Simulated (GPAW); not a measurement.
## 1 ML V on Os(0001), fcc site, 1 substrate layers: a ladder in the smearing

Aim: see how far moments and order energies of 1 ML V on Os(0001), fcc site, 1 substrate layers move with the smearing, and what each rung costs.

Method: revPBE; plane waves with GPAW's PAW setups, scalar-relativistic, in GPAW 26.7.0.

## Step 1: The structure

The cell holds 2 atoms: 1 Os and 1 V. Cell: a = 2.734 Å, b = 2.734 Å, c = 16.199 Å, α = 90.0°, β = 90.0°, γ = 120.0°. pseudomorphic film on the substrate's lattice, hard-sphere layer spacings, unrelaxed, 14 A of vacuum. Vacuum lies along c.

## Step 2: Rung 1 (width 0.4 eV), start ferro ++

A wide smearing converges easily but acts like a high temperature on the moments; each rung narrows it.

order1.py

```python
import json
import numpy as np
from ase import Atoms
from ase.parallel import paropen, parprint
from gpaw import GPAW

atoms = Atoms(['Os', 'V'],
    cell=[[2.7341, 0.0, 0.0],
         [-1.36705, 2.3678, 0.0],
         [0.0, 0.0, 16.199171]],
    scaled_positions=[[0.0, 0.0, 0.432121],
         [0.666667, 0.333333, 0.567879]],
    pbc=True,
    magmoms=[1.0, 1.5])
atoms.calc = GPAW(mode={'name': 'pw', 'ecut': 550},
    xc='revPBE',
    kpts={'size': (12, 12, 1), 'gamma': True},
    occupations={'name': 'fermi-dirac', 'width': 0.4},
    convergence={'density': 1e-05, 'energy': 1e-05},
    maxiter=200,
    symmetry={'tolerance': 1e-4},
    txt='order1.txt')
e = atoms.get_potential_energy(force_consistent=True)
res = {'free_energy': e, 'energy_sigma0': atoms.get_potential_energy(), 'fermi_energy': atoms.calc.get_fermi_level()}
res['moments'] = atoms.get_magnetic_moments().tolist()
res['total'] = atoms.get_magnetic_moment()
parprint('site moments (muB):', np.round(res['moments'], 3))
parprint(f"total moment: {res['total']:.3f} muB")
parprint(f'free energy: {e:.6f} eV')
atoms.calc.write('order1.gpw')
with paropen('results.json', 'w') as f:
    json.dump(res, f)
```

Command:

```bash
$ OMP_NUM_THREADS=1 mpirun -n 2 gpaw python order1.py > order1.log
```

Numbers of over 12 decimals in the logs are rounded to 6 here.

What it wrote:

```text
site moments (muB): [-0. -0.]
total moment: -0.000 muB
free energy: -17.696367 eV

--- order1.txt ---
Input parameters:
  mode=PW(ecut=550),
  convergence={'density': 1e-05, 'energy': 1e-05},
  kpts=MonkhorstPack(size=(12, 12, 1), gamma=True),
  maxiter=200,
  occupations=Occupations(name='fermi-dirac', width=0.4),
  symmetry=Symmetry(tolerance=0.0001),
  xc=XC(name='revPBE')

Diagonalizing LCAO Hamiltonian
Converting LCAO to pw mode

           V

       Os

Atoms  # Å, Bohr magnetons
|   | symbol |        x |        y |        z |    initial magnetic moments |
|---|--------|----------|----------|----------|-----------------------------|
| 0 |     Os | 0.000000 | 0.000000 | 7.000002 | ( 0.0000,  0.0000,  1.0000) |
| 1 |      V | 1.367051 | 0.789266 | 9.199169 | ( 0.0000,  0.0000,  1.5000) |

Unit cell  # Å
| periodic |         x |        y |         z |   lengths |     angles |
|----------|-----------|----------|-----------|-----------|------------|
|      yes |  2.734100 | 0.000000 |  0.000000 |  2.734100 |  90.000000 |
|      yes | -1.367050 | 2.367800 |  0.000000 |  2.734100 |  90.000000 |
|      yes |  0.000000 | 0.000000 | 16.199171 | 16.199171 | 120.000001 |

Number of symmetries: 6

BZ-sampling:
  Number of BZ points: 144
  Number of IBZ points: 19

  Monkhorst-Pack size: [12, 12, 1]
  Monkhorst-Pack shift: [0.041667, 0.041667, 0.0]

Plane wave coefficients: 3092
Cutoff: 550.0 eV

Spin-components: 2 (collinear spins)
Bands:           22
Projectors:      12
Spin-degeneracy: 1
Datatype:        complex128

Parallelization:
  kpt:    2
  domain: 1
  band:   1

Density:
  Valence electrons: 27.0
  Components: 2
  Grid points: [15 15 90]
  Charge: 0.0  # |e|

Potential:
  Grid points: [15 15 90]

[... setups left out ...]
Reference energy: -494757.820262  # eV

eigensolver:
  PPCG
  Converge bands: occupied
  niter=2

density mixing:
  MSR1-Mixer
  Pratt-step length: 0.05
  Maximum mixing coefficient: 0.75
  Old densities: 10
  SVD Regularization: 0.005
  Good broyden scale: 1.0
  Trust region scale: 1.0
  Backstep threshold: 4.0
  History deletion threshold: 6.0
  Fourier metric: weight=20.0, sigma=0.015

occupation numbers:
  Fermi-Dirac:
    width: 0.4000  # eV

poisson solver:
  ecut: 4400.0  # eV

xc functional:
  name: revPBE with 2 nearest neighbor stencil

convergence criteria:
- Maximum integral of absolute [dens]ity change: 1e-05 electrons / valence electron
- Maximum [total energy] change in last 3 cyles: 1e-05 eV / valence electron
- Maximum integral of absolute [eigenst]ate change: 4e-08 eV^2 / valence electron
maximum number of iterations: 200

SCF iterations
|iter     |      energy | eigst |  dens |  magmom |
|---------|-------------|-------|-------|---------|
|iter:   1|       0s |  -17.941097 | +0.50 |       |  +2.5055|
|iter:   2|       1s |  -17.602605 | -0.91 | -0.85 |  +2.4474|
|iter:   3|       2s |  -17.130599 | -1.79 | -0.91 |  +2.3996|
|iter:   4|       4s |  -16.788138 | -1.28 | -1.01 |  +2.2024|
|iter:   5|       5s |  -16.734070 | -1.84 | -1.15 |  +1.9635|
|iter:   6|       6s |  -16.758216 | -2.21 | -1.30 |  +1.5921|
|iter:   7|       8s |  -16.800834 | -2.65 | -1.51 |  +1.2489|
|iter:   8|       9s |  -16.828068 | -2.58 | -1.70 |  +0.7843|
|iter:   9|      10s |  -16.826901 | -2.94 | -1.89 |  +0.5963|
|iter:  10|      11s |  -16.828430 | -3.14 | -1.99 |  +0.3372|
|iter:  11|      13s |  -16.827677 | -3.56 | -2.21 |  +0.1715|
|iter:  12|      14s |  -16.828571 | -3.81 | -2.44 |  +0.0423|
|iter:  13|      15s |  -16.829156 | -4.19 | -2.77 |  -0.0105|
|iter:  14|      16s |  -16.829023 | -5.07 | -3.16 |  -0.0050|
|iter:  15|      18s |  -16.829122c| -5.95 | -3.60 |  -0.0050|
|iter:  16|      19s |  -16.829082c| -6.32 | -3.87 |  -0.0030|
|iter:  17|      20s |  -16.829091c| -6.96 | -4.30 |  -0.0015|
|iter:  18|      21s |  -16.829093c| -7.63c| -4.67 |  -0.0008|
|iter:  19|      22s |  -16.829090c| -7.54c| -4.91 |  -0.0003|
|iter:  20|      23s |  -16.829091c| -7.70c| -5.01c|  -0.0002|

Converged in 20 steps
Energy contributions relative to reference atoms: (reference = -494757.820262)

Energy contributions:
  Kinetic:         -11.592334
  Coulomb:           8.572159
  Zero:             -0.028405
  External:          0.000000
  Xc:              -12.913235
  Entropy:          -1.734551
  Spinorbit:         0.000000
  ----------------------------
  Free energy:     -17.696367
  Extrapolated:    -16.829091

dipole moment: (-2.440773, -9.833640, 0.024529)  # |e|*Ang

Total magnetic moment: (0.000000, 0.000000, -0.000235)

Local magnetic moments
|        x |        y |         z |
|----------|----------|-----------|
| 0.000000 | 0.000000 | -0.000002 |  # Os   0
| 0.000000 | 0.000000 | -0.000127 |  # V    1

Fermi level: -0.016
Eigenvalues  # (at kpt = [-0.000, -0.000, 0.000])
| band index |      eig [eV] | occ [0-1] |      eig [eV] | occ [0-1] |
|------------|---------------|-----------|---------------|-----------|
|          0 |       -64.294 |     1.000 |       -64.294 |     1.000 |
|        ... |               |           |               |           |
|          5 |       -37.740 |     1.000 |       -37.740 |     1.000 |
|          6 |       -37.740 |     1.000 |       -37.740 |     1.000 |
|          7 |        -7.780 |     1.000 |        -7.780 |     1.000 |
|          8 |        -4.865 |     1.000 |        -4.865 |     1.000 |
|          9 |        -1.903 |     0.991 |        -1.903 |     0.991 |
|         10 |        -1.903 |     0.991 |        -1.903 |     0.991 |
|         11 |        -1.740 |     0.987 |        -1.740 |     0.987 |
|         12 |        -0.468 |     0.756 |        -0.468 |     0.756 |
|         13 |         0.002 |     0.489 |         0.002 |     0.489 |
|         14 |         0.002 |     0.489 |         0.002 |     0.489 |
|         15 |         0.478 |     0.226 |         0.477 |     0.226 |
|         16 |         1.133 |     0.054 |         1.133 |     0.054 |
|         17 |         1.133 |     0.054 |         1.133 |     0.054 |
|         18 |         2.182 |     0.004 |         2.182 |     0.004 |
|         19 |         2.182 |     0.004 |         2.182 |     0.004 |
|         20 |         4.332 |     0.000 |         4.331 |     0.000 |
|         21 |         4.702 |     0.000 |         4.701 |     0.000 |

No gap
No difference between direct/indirect transitions
```

It took 28 s on 2 MPI ranks of Intel Xeon Platinum 8488C (Sapphire Rapids), shared host; peak memory 0.48 GiB; 56 s of CPU time.

Read from the output:

- final state: non-magnetic

After 20 cycles the seed has died away: no moment is left.

## Step 3: Rung 1 (width 0.4 eV), start antiferro q=(0,1/2,0) +-+-

The second start gives the energy difference between the two end states, the quantity that is followed up the ladder. Its q is in fractions of the reciprocal vectors of the first run's cell.

order2.py

```python
import json
import numpy as np
from ase import Atoms
from ase.parallel import paropen, parprint
from gpaw import GPAW

atoms = Atoms(['Os', 'Os', 'V', 'V'],
    cell=[[2.7341, 0.0, 0.0],
         [-2.7341, 4.7356, 0.0],
         [0.0, 0.0, 16.199171]],
    scaled_positions=[[0.0, 0.0, 0.432121],
         [0.0, 0.5, 0.432121],
         [0.666667, 0.1666665, 0.567879],
         [0.666667, 0.6666665, 0.567879]],
    pbc=True,
    magmoms=[1.0, -1.0, 1.5, -1.5])
atoms.calc = GPAW(mode={'name': 'pw', 'ecut': 550},
    xc='revPBE',
    kpts={'size': (12, 6, 1), 'gamma': True},
    occupations={'name': 'fermi-dirac', 'width': 0.4},
    convergence={'density': 1e-05, 'energy': 1e-05},
    maxiter=200,
    symmetry={'tolerance': 1e-4},
    txt='order2.txt')
e = atoms.get_potential_energy(force_consistent=True)
res = {'free_energy': e, 'energy_sigma0': atoms.get_potential_energy(), 'fermi_energy': atoms.calc.get_fermi_level()}
res['moments'] = atoms.get_magnetic_moments().tolist()
res['total'] = atoms.get_magnetic_moment()
parprint('site moments (muB):', np.round(res['moments'], 3))
parprint(f"total moment: {res['total']:.3f} muB")
parprint(f'free energy: {e:.6f} eV')
atoms.calc.write('order2.gpw')
with paropen('results.json', 'w') as f:
    json.dump(res, f)
```

Command:

```bash
$ OMP_NUM_THREADS=1 mpirun -n 2 gpaw python order2.py > order2.log
```

What it wrote:

```text
site moments (muB): [ 0. -0.  0. -0.]
total moment: 0.000 muB
free energy: -35.392427 eV

--- order2.txt ---
Input parameters:
  mode=PW(ecut=550),
  convergence={'density': 1e-05, 'energy': 1e-05},
  kpts=MonkhorstPack(size=(12, 6, 1), gamma=True),
  maxiter=200,
  occupations=Occupations(name='fermi-dirac', width=0.4),
  symmetry=Symmetry(tolerance=0.0001),
  xc=XC(name='revPBE')

Diagonalizing LCAO Hamiltonian
Converting LCAO to pw mode

            V
               V

        Os
           Os

Atoms  # Å, Bohr magnetons
|   | symbol |         x |        y |        z |    initial magnetic moments |
|---|--------|-----------|----------|----------|-----------------------------|
| 0 |     Os |  0.000000 | 0.000000 | 7.000002 | ( 0.0000,  0.0000,  1.0000) |
| 1 |     Os | -1.367050 | 2.367800 | 7.000002 | ( 0.0000,  0.0000, -1.0000) |
| 2 |      V |  1.367051 | 0.789266 | 9.199169 | ( 0.0000,  0.0000,  1.5000) |
| 3 |      V |  0.000001 | 3.157066 | 9.199169 | ( 0.0000,  0.0000, -1.5000) |

Number of symmetries: 1

BZ-sampling:
  Number of BZ points: 72
  Number of IBZ points: 38

  Monkhorst-Pack size: [12, 6, 1]
  Monkhorst-Pack shift: [0.041667, 0.083333, 0.0]

Plane wave coefficients: 6184
Cutoff: 550.0 eV

Spin-components: 2 (collinear spins)
Bands:           37
Projectors:      24
Spin-degeneracy: 1
Datatype:        complex128

Parallelization:
  kpt:    2
  domain: 1
  band:   1

Density:
  Valence electrons: 54.0
  Components: 2
  Grid points: [15 30 90]
  Charge: 0.0  # |e|

Potential:
  Grid points: [15 30 90]

[... setups left out ...]
Reference energy: -989515.640524  # eV

convergence criteria:
[...]
|iter:  68|     465s |  -33.659077c| -7.41c| -6.04c|  +0.0000|

Converged in 68 steps
Energy contributions relative to reference atoms: (reference = -989515.640524)

Energy contributions:
  Kinetic:         -23.195009
  Coulomb:          17.152156
  Zero:             -0.056750
  External:          0.000000
  Xc:              -25.826123
  Entropy:          -3.466701
  Spinorbit:         0.000000
  ----------------------------
  Free energy:     -35.392427
  Extrapolated:    -33.659077

dipole moment: (-4.881529, -19.667306, 0.049059)  # |e|*Ang

Total magnetic moment: (0.000000, 0.000000, 0.000001)

Local magnetic moments
|        x |        y |         z |
|----------|----------|-----------|
| 0.000000 | 0.000000 |  0.000026 |  # Os   0
| 0.000000 | 0.000000 | -0.000026 |  # Os   1
| 0.000000 | 0.000000 |  0.000384 |  # V    2
| 0.000000 | 0.000000 | -0.000383 |  # V    3

Fermi level: -0.016
Eigenvalues  # (at kpt = [-0.000, 0.000, 0.000])
| band index |      eig [eV] | occ [0-1] |      eig [eV] | occ [0-1] |
|------------|---------------|-----------|---------------|-----------|
|          0 |       -64.293 |     1.000 |       -64.293 |     1.000 |
|        ... |               |           |               |           |
|         17 |        -4.275 |     1.000 |        -4.275 |     1.000 |
|         18 |        -2.883 |     0.999 |        -2.883 |     0.999 |
|         19 |        -1.903 |     0.991 |        -1.903 |     0.991 |
|         20 |        -1.903 |     0.991 |        -1.903 |     0.991 |
[...]
|         30 |         1.133 |     0.054 |         1.133 |     0.054 |
|         31 |         1.133 |     0.054 |         1.133 |     0.054 |
|         32 |         1.925 |     0.008 |         1.925 |     0.008 |
|        ... |               |           |               |           |
|         36 |         2.878 |     0.001 |         2.878 |     0.001 |

No gap
No difference between direct/indirect transitions
```

Run time: 8 min. Hardware: 2 MPI ranks; peak memory 0.89 GiB.

Spin moment in the augmentation sphere by atom:

```
atom  spin moment in the augmentation sphere (μB)
 Os1                                       0.0000
 Os2                                       0.0000
  V3                                       0.0004
  V4                                      -0.0004
```

Numbers from this step:

```
final state : non-magnetic
```

This start lies +0.1 meV a seeded atom from the first; its moments have collapsed.

## Step 4: Rung 2 (width 0.2 eV), start ferro ++

order1.py is the script of step 2 with these lines changed:

```diff
@@ -17,3 +17,3 @@
     kpts={'size': (12, 12, 1), 'gamma': True},
-    occupations={'name': 'fermi-dirac', 'width': 0.4},
+    occupations={'name': 'fermi-dirac', 'width': 0.2},
     convergence={'density': 1e-05, 'energy': 1e-05},
```

Command:

```bash
$ OMP_NUM_THREADS=1 mpirun -n 2 gpaw python order1.py > order1.log
```

What it wrote:

```text
site moments (muB): [-0.029  0.605]
total moment: 0.813 muB
free energy: -17.007368 eV

--- order1.txt ---
Input parameters:
  mode=PW(ecut=550),
  convergence={'density': 1e-05, 'energy': 1e-05},
  kpts=MonkhorstPack(size=(12, 12, 1), gamma=True),
  maxiter=200,
  occupations=Occupations(name='fermi-dirac', width=0.2),
  symmetry=Symmetry(tolerance=0.0001),
  xc=XC(name='revPBE')

Diagonalizing LCAO Hamiltonian
[...]
|          8 |        -4.934 |     1.000 |        -4.611 |     1.000 |
|          9 |        -1.793 |     1.000 |        -1.794 |     1.000 |
[...]
|         18 |         2.030 |     0.000 |         2.478 |     0.000 |
|         19 |         2.030 |     0.000 |         2.478 |     0.000 |
|         20 |         4.238 |     0.000 |         4.373 |     0.000 |
|         21 |         4.661 |     0.000 |         4.733 |     0.000 |

No gap
No difference between direct/indirect transitions

[key lines of the parts left out:]
Free energy:     -17.007368
Converged in 22 steps
dipole moment: (-2.434306, -9.839773, 0.028427)  # |e|*Ang
Fermi level: 0.030
```

Wall time 30 s (2 MPI ranks); peak memory 0.48 GiB; 59 s of CPU time.

Numbers from this step:

```
magnetization  : 0.8127 μB
final state    : ferromagnetic
largest moment : 0.6052 μB
```

The moments seeded on 1 Os atom fell under 0.15 μB.

The largest moment moves by +0.61 μB from rung 1, at 1.1 times its CPU time.

## Step 5: Rung 2 (width 0.2 eV), start antiferro q=(0,1/2,0) +-+-

order2.py is the script of step 3 with these lines changed:

```diff
@@ -19,3 +19,3 @@
     kpts={'size': (12, 6, 1), 'gamma': True},
-    occupations={'name': 'fermi-dirac', 'width': 0.4},
+    occupations={'name': 'fermi-dirac', 'width': 0.2},
     convergence={'density': 1e-05, 'energy': 1e-05},
```

Command:

```bash
$ OMP_NUM_THREADS=1 mpirun -n 2 gpaw python order2.py > order2.log
```

What it wrote:

```text
site moments (muB): [-0.     0.    -0.001 -0.   ]
total moment: -0.001 muB
free energy: -34.007252 eV

--- order2.txt ---
Input parameters:
  mode=PW(ecut=550),
  convergence={'density': 1e-05, 'energy': 1e-05},
  kpts=MonkhorstPack(size=(12, 6, 1), gamma=True),
  maxiter=200,
  occupations=Occupations(name='fermi-dirac', width=0.2),
  symmetry=Symmetry(tolerance=0.0001),
  xc=XC(name='revPBE')

[...]
|         20 |        -1.815 |     1.000 |        -1.815 |     1.000 |
[...]
|         30 |         1.195 |     0.003 |         1.194 |     0.003 |
|         31 |         1.195 |     0.003 |         1.194 |     0.003 |
|         32 |         1.967 |     0.000 |         1.966 |     0.000 |
|        ... |               |           |               |           |
|         36 |         2.929 |     0.000 |         2.928 |     0.000 |

No gap
No difference between direct/indirect transitions

[key lines of the parts left out:]
Free energy:     -34.007252
Converged in 34 steps
dipole moment: (-4.860953, -19.682822, 0.044199)  # |e|*Ang
Fermi level: 0.005
```

It took 5 min on 2 MPI ranks; peak memory 0.85 GiB.

Read from the output:

```yaml
final_state: non-magnetic
```

This start lies +1.9 meV a seeded atom from the first, a change of +1.8 meV since rung 1; its moments have collapsed.

## Step 6: Rung 3 (width 0.1 eV), start ferro ++

order1.py is the script of step 4 with these lines changed:

```diff
@@ -17,3 +17,3 @@
     kpts={'size': (12, 12, 1), 'gamma': True},
-    occupations={'name': 'fermi-dirac', 'width': 0.2},
+    occupations={'name': 'fermi-dirac', 'width': 0.1},
     convergence={'density': 1e-05, 'energy': 1e-05},
```

Command:

```bash
$ OMP_NUM_THREADS=1 mpirun -n 2 gpaw python order1.py > order1.log
```

What it wrote:

```text
site moments (muB): [-0.051  1.062]
total moment: 1.419 muB
free energy: -16.842519 eV

--- order1.txt ---
Input parameters:
  mode=PW(ecut=550),
  convergence={'density': 1e-05, 'energy': 1e-05},
  kpts=MonkhorstPack(size=(12, 12, 1), gamma=True),
  maxiter=200,
  occupations=Occupations(name='fermi-dirac', width=0.1),
  symmetry=Symmetry(tolerance=0.0001),
  xc=XC(name='revPBE')

Diagonalizing LCAO Hamiltonian
[...]
|          8 |        -5.023 |     1.000 |        -4.448 |     1.000 |
|          9 |        -1.755 |     1.000 |        -1.709 |     1.000 |
[...]
|         18 |         1.964 |     0.000 |         2.725 |     0.000 |
|         19 |         1.964 |     0.000 |         2.725 |     0.000 |
|         20 |         4.142 |     0.000 |         4.416 |     0.000 |
|         21 |         4.666 |     0.000 |         4.792 |     0.000 |

No gap
No difference between direct/indirect transitions

[key lines of the parts left out:]
Free energy:     -16.842519
Converged in 18 steps
dipole moment: (-2.440427, -9.836152, 0.043124)  # |e|*Ang
Fermi level: 0.096
```

Elapsed: 25 s, on 2 MPI ranks; peak memory 0.48 GiB; 51 s of CPU time.

Read from the output:

```
magnetization  : 1.419 μB
final state    : ferromagnetic
largest moment : 1.062 μB
```

The moments seeded on 1 Os atom fell under 0.15 μB.

The largest moment moves by +0.46 μB from rung 2, at 0.85 times its CPU time.

## Step 7: Rung 3 (width 0.1 eV), start antiferro q=(0,1/2,0) +-+-

order2.py is the script of step 5 with these lines changed:

```diff
@@ -19,3 +19,3 @@
     kpts={'size': (12, 6, 1), 'gamma': True},
-    occupations={'name': 'fermi-dirac', 'width': 0.2},
+    occupations={'name': 'fermi-dirac', 'width': 0.1},
     convergence={'density': 1e-05, 'energy': 1e-05},
```

Command:

```bash
$ OMP_NUM_THREADS=1 mpirun -n 2 gpaw python order2.py > order2.log
```

What it wrote:

```text
site moments (muB): [ 0.01  -0.01   0.906 -0.905]
total moment: 0.000 muB
free energy: -33.599635 eV

--- order2.txt ---
Input parameters:
  mode=PW(ecut=550),
  convergence={'density': 1e-05, 'energy': 1e-05},
  kpts=MonkhorstPack(size=(12, 6, 1), gamma=True),
  maxiter=200,
  occupations=Occupations(name='fermi-dirac', width=0.1),
  symmetry=Symmetry(tolerance=0.0001),
  xc=XC(name='revPBE')

[...]
|         20 |        -1.774 |     1.000 |        -1.774 |     1.000 |
[...]
|         30 |         1.162 |     0.000 |         1.162 |     0.000 |
|         31 |         1.277 |     0.000 |         1.277 |     0.000 |
|         32 |         1.813 |     0.000 |         1.813 |     0.000 |
|        ... |               |           |               |           |
|         36 |         3.028 |     0.000 |         3.028 |     0.000 |

No gap
No difference between direct/indirect transitions

[key lines of the parts left out:]
Free energy:     -33.599635
Converged in 32 steps
dipole moment: (-4.877367, -19.681789, 0.041063)  # |e|*Ang
Fermi level: 0.020
```

Run time: 4.8 min. Hardware: 2 MPI ranks; peak memory 0.89 GiB.

This step gave:

* magnetization: 0 μB
* final state: antiferromagnetic
* largest moment: 0.9056 μB

The moments seeded on 2 Os atoms fell under 0.15 μB.

This start lies +21.4 meV a seeded atom from the first, a change of +19.5 meV since rung 2; its largest moment is 0.906 μB.

[end of part 1 of 2]

[Logs and program files are shortened in this print: banners, set-up blocks, solver, clock and traceback lines can be left out without a mark of their own.]

[Logs are printed without paths, hosts, clocks, repeated set-up lines and the standing remarks that a program may print on its own settings, such as how far it seeks lower states.]

[Hosts, paths, dates, database ids (printed as entryN), source tags and the programs' standing remarks are cut or masked in the printed files.]

[Where a cell is said to come from a database of computed structures, the database is the Materials Project.]
